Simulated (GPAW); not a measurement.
Entries from a set of simulations; values are calculated unless marked as measured. Some values are withheld and marked by numbers in brackets.

## Screening of a field by Hf2CS2 MXene monolayer

The cell holds 5 atoms: 2 S, 2 Hf and 1 C. Its edges and angles: a = 3.442 Å, b = 3.442 Å, c = 21.760 Å, α = 90.0°, β = 90.0°, γ = 120.0°. Vacuum lies along c.

```xyz
5
Lattice="3.4417 0.0000 0.0000 -1.7208 2.9806 0.0000 0.0000 0.0000 21.7596" Properties=species:S:1:pos:R:3
S     0.0000    1.9871    8.0000
Hf    1.7208    0.9935    9.5548
C     0.0000    0.0000   10.8798
Hf    0.0000    1.9871   12.2048
S     1.7208    0.9935   13.7596
```

- method: GPAW, PAW setups; slab in vacuum (and 2 further levels or steps)
- program: GPAW 26.7.0
- settings of one run: mode pw, cutoff 500 eV, PBE, k mesh (12, 12), fermi-dirac smearing, smearing width 0.05 eV, nbands 160, dipole on, probe 5.8 Å, vac 8 Å
- cost: 10 runs, 75 min in all on 1 thread of Arm Neoverse V1, shared host (the runs of this entry)
- notes: The layer’s cell and atoms come from the relaxation; spin-orbit coupling and temperature are left out.
- work function, upper and lower face: 6.213 and 6.208 eV
- dipole along the normal: -4.9e-4 e Å, near the numerical noise
- induced dipole per field: [1]
- out-of-plane polarisability per area, α/(ε0 A): 7.55 Å

Q: Give the missing entries.

[1] induced dipole per field (Hf2CS2 MXene monolayer): 0.428 e Å per V/Å. The field induces 0.428 e Å per V/Å, a polarisable thickness α/(ε0 A) of 7.55 Å beside 5.76 Å between the outermost nuclei. A perfect conductor would give the distance between its two image planes; a dielectric of thickness t gives t(1 - 1/ε).

[Logs are printed without paths, hosts, clocks, repeated set-up lines and the standing remarks that a program may print on its own settings, such as how far it seeks lower states.]

[Hosts, paths, dates, database ids (printed as entryN), source tags and the programs' standing remarks are cut or masked in the printed files.]
